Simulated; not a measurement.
# How the conductance of ZrB2/MoSe2/Hf changes with thickness, part 3 of 6

Aim: the conductance of ZrB2/MoSe2/Hf junctions as the barrier thickens. The lower electrode is ZrB2 AlB2(0001), the upper one Hf hcp(0001); the barrier is MoSe2 3R layers (two layers in the relaxed core). In the first transport cell, after relaxation, the nearest pair of electrode and barrier is B–Se at 3.25 Å, at a slant, too long for a bond, at the lower face and Hf–Se at 2.73 Å, along the normal, at the upper one. A gap without bonds adds to the barrier. All share a net of side 3.18 Å, which strains the lower electrode by +0.0 %, the upper one by -0.6 % and the barrier by -3.6 %, against typed lattice constants near PBE's. The first steps treat the bulk electrodes alone.

PBE+D3(BJ) DFT, plane waves, PAW files (the session's first sound run).

So far. Step 4 (Relaxation): The largest force component on a free atom ends at 0.037 eV/Å. At one or more of this run's solves the program warned of density in the dipole ramp over its bound, where dipole, forces and levels can be off.

## 5. T(E) of the junction

This step: PBE DFT, plane waves, PAW files; ballistic transmission by layer matching between semi-infinite leads.

System of this step: ZrB2/MoSe2/Hf. The cell holds 40 atoms: 16 B, 7 Zr, 4 Se, 2 Mo and 11 Hf. Its edges and angles: a = 3.180 Å, b = 3.180 Å, c = 78.617 Å, α = 90.0°, β = 90.0°, γ = 120.0°. Regions: left electrode, 23 atoms (16 B and 7 Zr); barrier, 6 atoms (4 Se and 2 Mo); right electrode, 11 atoms (11 Hf). Vacuum lies along c.

The relaxed core is set between ideal electrode layers (this cell holds 6 atomic planes between the electrodes; where that differs from the relaxed slab, whole periods were copied in or cut out without a new relaxation), which the solver continues as semi-infinite leads. A wide energy window on a coarse mesh (12×12) shows where the Fermi level lies against the barrier's bands; the projected density of states shows how far the metals' states reach in.

The input, input.yaml:

```yaml
crystal:
  lattice:
    - [3.18, 0.0, 0.0]
    - [-1.59, 2.753960784, 0.0]
    - [0.0, 0.0, 78.616562306]
  atoms:
    - { symbol: B, position: [0.33333333, 0.66666667, 0.089039762] }
    - { symbol: B, position: [0.66666667, 0.33333333, 0.089039762] }
    - { symbol: Zr, position: [0.0, 0.0, 0.11123152] }
    - { symbol: B, position: [0.33333333, 0.66666667, 0.1334232779] }
    - { symbol: B, position: [0.66666667, 0.33333333, 0.1334232779] }
    - { symbol: Zr, position: [0.0, 0.0, 0.1556150358] }
    - { symbol: B, position: [0.33333333, 0.66666667, 0.1778067937] }
    - { symbol: B, position: [0.66666667, 0.33333333, 0.1778067937] }
    - { symbol: Zr, position: [0.0, 0.0, 0.1999985516] }
    - { symbol: B, position: [0.33333333, 0.66666667, 0.2221903095] }
    - { symbol: B, position: [0.66666667, 0.33333333, 0.2221903095] }
    - { symbol: Zr, position: [0.0, 0.0, 0.2443820674] }
    - { symbol: B, position: [0.33333333, 0.66666667, 0.2665738254] }
    - { symbol: B, position: [0.66666667, 0.33333333, 0.2665738254] }
    - { symbol: Zr, position: [0.0, 0.0, 0.2887655833] }
    - { symbol: B, position: [0.33333333, 0.66666667, 0.3109573412] }
    - { symbol: B, position: [0.66666667, 0.33333333, 0.3109573412] }
    - { symbol: Zr, position: [0.0, 0.0, 0.3331490991] }
    - { symbol: B, position: [0.33333333, 0.66666667, 0.355340857] }
    - { symbol: B, position: [0.66666667, 0.33333333, 0.355340857] }
    - { symbol: Zr, position: [0.0, 0.0, 0.3775326149] }
    - { symbol: B, position: [0.33333333, 0.66666667, 0.3984945052] }
    - { symbol: B, position: [0.66666667, 0.33333333, 0.3983550688] }
    - { symbol: Se, position: [0.0, 0.0, 0.4325827451] }
    - { symbol: Mo, position: [0.66666667, 0.33333333, 0.4544742535] }
    - { symbol: Se, position: [0.0, 0.0, 0.4762135221] }
    - { symbol: Se, position: [0.66666667, 0.33333333, 0.5144043264] }
    - { symbol: Mo, position: [0.33333333, 0.66666667, 0.5361722392] }
    - { symbol: Se, position: [0.66666667, 0.33333333, 0.5582256964] }
    - { symbol: Hf, position: [0.66666667, 0.33333333, 0.592992262] }
    - { symbol: Hf, position: [0.33333333, 0.66666667, 0.6239746517] }
    - { symbol: Hf, position: [0.66666667, 0.33333333, 0.655861939] }
    - { symbol: Hf, position: [0.33333333, 0.66666667, 0.6877492264] }
    - { symbol: Hf, position: [0.66666667, 0.33333333, 0.7196365138] }
    - { symbol: Hf, position: [0.33333333, 0.66666667, 0.7515238011] }
    - { symbol: Hf, position: [0.66666667, 0.33333333, 0.7834110885] }
    - { symbol: Hf, position: [0.33333333, 0.66666667, 0.8152983759] }
    - { symbol: Hf, position: [0.66666667, 0.33333333, 0.8471856632] }
    - { symbol: Hf, position: [0.33333333, 0.66666667, 0.8790729506] }
    - { symbol: Hf, position: [0.66666667, 0.33333333, 0.910960238] }
kpoints:
  mp_grid: { grid: [12, 12, 1] }
scf:
  occupations: { method: fermi_dirac, width: 0.1 }
  max_iter: 150
hamiltonian:
  xc: pbe
output:
  transmission:
    kmesh: [12, 12]
    e_range: [-2.5, 2.5]
    de: 0.1
    leads: [[9, 12], [34, 36]]
  dos: { projected: true, e_range: [-6, 5], de: 0.05 }
  write_potential: true
  write_density: true
  volumetric_format: npy
  elf: true
```

Command:

```console
$ dft run input.yaml --threads 4 --pin off --max-ram 10240MiB --backend cpu --events-out ev --progress --plain --runs-dir out
```

Numbers of over 12 decimals in the logs are rounded to 6 here.

The program printed:

```text
[...]
Crystal: 40 atoms, lattice volume = 688.492 Å³
Basis set: ecut = 420 eV, 13547 PW (Γ)
Bands: 306, of which v1, the nominal top of the filled ones, is band 255 counted from 1 (254 counted from 0)
Symmetry: 6 space group operations
[...]
k-points: 19 of 144 (time reversal used)
[...]
SCF iter   1: F=—  HF=-236526.405948 eV  |F-HF|=—  |Δ(HF+E_count)|=         —  Δρ=1.27e-2  dr2=1.59e2  ethr=1.77e-3  ⟨swp⟩=7.2  Hψ=22401  notcnv=0  defer=103
[...]
SCF iter  13: F=-236525.236631 eV  HF=-236525.236631 eV  |F-HF|=4.04e-8  |Δ(HF+E_count)|=   2.52e-8  Δρ=1.25e-6  dr2=6.14e-8  ethr=1.96e-11  ⟨swp⟩=14.1  Hψ=20911  notcnv=0
SCF 1 converged in 13 iterations: F = -236525.236631 eV  dr2 = 6.14e-8
[...]
transmission: 128 of 1273 steps passed
transmission: 258 of 1273 steps passed
[...]
transmission: 1273 of 1273 steps passed
WARN: The output density's exchange-correlation potential varies sharply where the density is thin. Do not read a vacuum level from v_tot or v_xc, or from such a field of the output density. On a cell that repeats whose density bears no net charge and no dipole along the vacuum's axis use v_es (v_loc + v_h of the components); under efield.dipole_correction with no amplitude use v_es + v_field, which holds any externa [...]
SCF converged after 13 iterations
Free energy (F): -236525.236631 eV
[...]
Internal energy: -236524.663559 eV  (E = F + TS)
E sigma→0 (E₀):  -236524.950095 eV
Entropy (-TS):   -0.573072 eV (-14.327 meV/atom)
Fermi energy:    13.658127 eV
[...]
--- Band table (eV; the first three rows and the last of 19) ---
  k-point 0: bands = [... 251 lower, 14.3277, 14.4748, 14.4783, 14.6280, 14.6280, 14.6352, 14.6352, 14.7050, ... 47 higher]
  k-point 1: bands = [... 251 lower, 14.3384, 14.3579, 14.4109, 14.4650, 14.4954, 14.5467, 14.5989, 14.6244, ... 47 higher]
  k-point 2: bands = [... 251 lower, 13.7214, 13.7788, 13.9478, 13.9922, 14.0481, 14.2444, 14.2492, 14.3886, ... 47 higher]
  k-point 18: bands = [... 251 lower, 13.2349, 13.5110, 13.5379, 13.5706, 13.6636, 13.6776, 13.7042, 13.7956, ... 47 higher]
--- Transmission ---
  basis      : 85 plane waves across, 67 finite elements along
  points     : 19, standing for a mesh of 12 x 12
  energies   : 51 from -2.500000 to 2.500000 eV about the Fermi level, 0.100000 eV apart; the leads are filled to 0.000000 eV, and channels, transmission and decay are at 0.000000 eV
  crystal 0  : B2Zr1, at the sites [9, 12], period 3.4893 Å, over 24.42 Å; its Hamiltonian steps by up to 55.8 meV: too much for a lead, lay more layers or, if its atoms are ordered, name the step of that order
    offset         : up to 0.0000 Å between an atom of the period and one for which it stands
    channels       : 3.402778e-1 a spin
    conductance    : none, the energies end too early or step too widely for 300 K: set another output.transmission.e_range or a lower de, or, where they end at an eighth of basis.ecutwfc, a higher one
    slowest decay  : 0.1111 /Å at (0.2500, 0.1667)
  crystal 1  : Hf2, at the sites [34, 36], period 5.0137 Å, over 25.07 Å; its Hamiltonian steps by up to 25.2 meV: too much for a lead, lay more layers or, if its atoms are ordered, name the step of that order
[...]
channels       : 7.500000e-1 a spin
[...]
slowest decay  : 0.1036 /Å at (0.2500, 0.1667)
  junction   : crystal 0 to crystal 1, 20.78 to 56.02 Å
    transmission   : 3.347812e-4 a spin
[...]
```

Wall time 8.8 min (4 threads of Arm Neoverse V1, shared host); peak memory 6.8 GiB.

This step gave:

```
free energy                                         : -236525.2366 eV
Fermi energy                                        : 13.66 eV
level to which the leads are filled                 : 0 eV from the Fermi level
transmission at the Fermi level (a spin, zone mean) : 3.35e-4
channels of the lower lead                          : 0.3403
channels of the upper lead                          : 0.75
potential step in the lower lead                    : 55.8 meV
potential step in the upper lead                    : 25.2 meV
```

One spin. Table of transmission, zone mean by energy, zero at the Fermi level:

energy (eV), transmission, zone mean and a bar:
```
    -2.50      0.000 
    -2.40      0.000 
    -2.20      0.003 
    -2.10      0.007 #
    -2.00      0.001 
    -1.80      0.002 
    -1.70      0.013 #
    -1.60      0.002 
    -1.40      0.007 #
    -1.30      0.003 
    -1.10      0.010 #
    -1.00      0.006 #
    -0.90      0.006 #
    -0.70      0.003 
    -0.60      0.001 
    -0.50      0.000 
    -0.30      0.000 
    -0.20      0.000 
    -0.10      0.000 
     0.00      0.000 
     0.10      0.000 
     0.20      0.001 
     0.30      0.001 
     0.50      0.004 
     0.60      0.007 #
     0.70      0.017 ##
     0.80      0.046 #####
     0.90      0.037 ####
     1.00      0.029 ###
     1.10      0.010 #
     1.20      0.040 ####
     1.30      0.012 #
     1.40      0.028 ###
     1.60      0.178 ##################
     1.70      0.252 ##########################
     1.80      0.280 ############################
     2.00      0.245 #########################
     2.10      0.296 ##############################
     2.20      0.146 ###############
     2.40      0.190 ###################
     2.50      0.144 ###############
```

One spin. Table of open channels, zone mean by energy, zero at the Fermi level:

```tsv
energy (eV)	lower lead	upper lead
-2.50	0.611	0.708
-2.30	0.743	0.458
-2.00	0.75	0.576
-1.80	0.854	0.479
-1.50	0.771	0.868
-1.30	0.521	1.10
-1.10	0.604	1.52
-0.80	0.632	1.48
-0.60	0.424	0.792
-0.40	0.215	0.417
-0.10	0.340	0.569
0.00	0.340	0.75
0.10	0.340	0.75
0.40	0.479	1.14
0.60	0.604	1.47
0.80	0.771	1.19
1.10	1.03	1.12
1.30	1.20	1.23
1.50	1.41	1.19
1.80	1.69	1.16
2.00	1.69	0.993
2.30	1.72	1.08
2.50	1.89	1.03
```

Transmission over k1 and k2. At 0.0000 eV from the Fermi level.

Values in units of 1e-3, 12 rows by 12 columns:
```
0.0 0.0 0.0 0.0 0.0 0.0 0.0 0.0 5.3 0.0 0.0 5.3
1.3 0.0 0.0 0.0 0.0 0.0 0.0 0.0 1.3 0.0 0.0 0.0
0.0 0.0 0.0 0.0 0.0 0.0 0.0 0.0 0.0 0.0 0.0 0.0
1.3 0.0 0.0 0.0 0.0 0.2 0.0 0.0 0.0 0.0 1.3 5.3
0.0 0.0 0.0 0.0 0.2 0.0 0.0 0.2 0.0 0.0 0.0 0.0
0.0 0.0 0.0 0.0 0.0 0.0 0.0 0.0 0.0 0.0 0.0 0.0
0.0 0.0 0.0 0.0 0.0 0.2 0.0 0.0 0.2 0.0 0.0 0.0
1.3 5.3 1.3 0.0 0.0 0.0 0.0 0.2 0.0 0.0 0.0 0.0
0.0 0.0 0.0 0.0 0.0 0.0 0.0 0.0 0.0 0.0 0.0 0.0
1.3 0.0 0.0 0.0 1.3 0.0 0.0 0.0 0.0 0.0 0.0 0.0
0.0 5.3 0.0 0.0 5.3 0.0 0.0 0.0 0.0 0.0 0.0 0.0
0.0 0.0 1.3 0.0 1.3 0.0 0.0 0.0 1.3 0.0 1.3 0.0
```
Columns: k1 (b1) from -0.5 to 0.417; rows upwards: k2 (b2) from -0.5 to 0.417.

Open channels of the lower lead over k1 and k2. At 0.0000 eV from the Fermi level.

Ten even steps from '0' (0.00) to '9' (2.00):
```
000000005005
500090005000
000000000000
509009009055
000095590000
000005550000
000009559000
555090090090
000000000000
500050009000
050050000000
005050005050
```
Columns: k1 (b1) from -0.5 to 0.417; rows upwards: k2 (b2) from -0.5 to 0.417.

Open channels of the upper lead over k1 and k2. At 0.0000 eV from the Fermi level.

Ten even steps from '_' (0.00) to '@' (2.00):
```
________________@@@@@@@@
@@______________@@@@@@@@
@@________________@@@@@@
@@______@@++@@______@@@@
________++@@@@++________
________@@@@@@@@@@______
__________++@@@@++______
@@@@@@______@@++@@______
@@@@@@@@________________
@@@@@@@@@@______________
__@@@@@@@@______________
____@@@@@@______@@@@@@__
```
Columns: k1 (b1) from -0.5 to 0.417; rows upwards: k2 (b2) from -0.5 to 0.417.

Projected DOS an atom over height of the atomic layer and energy from the Fermi level. Layers: B2 Zr B2 Zr B2 Zr B2 Zr B2 Zr B2 Zr B2 Zr B2 Se Mo Se Se Mo Se Hf Hf Hf Hf Hf Hf Hf Hf Hf Hf Hf; projections on atoms miss part of the total, and the computed bands can run out at the top of the range; a column is the mean of 2 neighbouring layers, the last of those left over.

Ten even steps from '_' (0.05 states/eV) to '@' (1.60 states/eV), each cell a mean:
```
..::::::::::..______..::........
::----------::..::__..::..::....
::::::--::::::..--__....::::::--
::::--::--::::..::--::::::::::==
--------::--::::##==::--------++
::--::::::--::::@@**--==------**
..::::::::::....++%%++########**
__..::::::....__..%%**@@@@@@@@%%
____......________..==@@@@@@%%@@
..__________________==**######%%
==..________..::....====------##
..__________..--##..--%%%%%%%%##
--::..........--======**######%%
....::::::::::--**++::========--
++==--------==--****==**++++++==
::------------::====--==========
::==++======--::==++--========--
..::::::::::::--==++----------::
..::::::..::::--====::..........
....::::::::......::::........__
..............--++====__________
..............::==--..__________
```
Columns: height of the atomic layer (Å) from 7.87 to 70.4 (not evenly spaced); rows upwards: energy from the Fermi level (eV) from -6 to 5.05.

Electrostatic potential energy in the ca plane at fractional y = 0.333, with atoms of B and Mo and Se and Hf within 0.2 Å of it. With pseudopotentials it is smooth inside the atoms' cores, unlike the true potential.

Ten even steps from '0' (-46 eV) to '9' (18 eV), each cell a mean:
```
78988899878998889888999999998643589999999976
26899998413899999622699999997200168999999867
04899997201799998400599999996100058999999768
37999998534899999633799999997300168999999867
88988889888998889888999999998754689999999976
89877788989987778999999998789988998789999999
88876678888887678899999987779999998778999999
99887788999987778999999998789888898889999998
```
Columns run along c (16.0 Å, from fractional 0.31 to 0.52 of the cell; values clipped at the 3rd and 97th percentile), rows up along a (3.2 Å). Atoms in or near the plane, at fractional coordinates: B at (0.36, 0.67), B at (0.40, 0.67), Mo at (0.45, 0.67), Se at (0.51, 0.67).

ELF in the ca plane at fractional y = 0.333, with atoms of B and Mo and Se and Hf within 0.2 Å of it. It is the smooth field of the valence electrons, not physical close to the nuclei.

Ten even steps from '0' (0.00) to '9' (0.79), each cell a mean:
```
00000000000000136899974222478886322358887422
00000000000000246753476334784368533686347743
00000000000000246610166546871048755784016864
00000000000000146765676334785478533587458743
00000000000000136899973212478985211258987421
00000000000000024788742342257863243236875224
00000000000000013577632454246652255325664236
00000000000000024789852342258863233236885224
```
Columns run along c (16.0 Å, from fractional 0.00 to 0.20 of the cell), rows up along a (3.2 Å). Atoms in or near the plane, at fractional coordinates: B at (0.09, 0.67), B at (0.13, 0.67), B at (0.18, 0.67).

Valence density in the ca plane at fractional y = 0.333, with atoms of B and Mo and Se and Hf within 0.2 Å of it. It is the smooth field of the valence electrons, not physical close to the nuclei.

Ten steps, logarithmic in the rise over the least value, from '0' (0 e/Å³) to '9' (29 e/Å³), each cell a mean:
```
11222111111222100001111344311110000123322111
11222211011222100000012566521000000247852111
12212211011211110000013566631000001269962111
11222111011222100000012466521000000247742111
11222111111122100001111233211110000122321111
11111112211111100011211111111211000001111222
11111112221111000012221111112221000000011222
11111112211111100011211111111211000001111122
```
Columns run along c (16.0 Å, from fractional 0.34 to 0.55 of the cell), rows up along a (3.2 Å). Atoms in or near the plane, at fractional coordinates: B at (0.36, 0.67), B at (0.40, 0.67), Mo at (0.45, 0.67), Se at (0.51, 0.67).

At the Fermi level the transmission is 3.3e-4, as a zone mean for one spin on this coarse mesh. At the Fermi level the layers of this cell's barrier hold from 0.036 to 0.40 states an eV and atom. In the worse lead the potential repeats within 56 meV, which the program flags as too much for a lead, so G carries that doubt.

[end of part 3 of 6]

[Logs are printed without paths, hosts, clocks, repeated set-up lines and the standing remarks that a program may print on its own settings, such as how far it seeks lower states.]

[Hosts, paths, dates, database ids (printed as entryN), source tags and the programs' standing remarks are cut or masked in the printed files.]
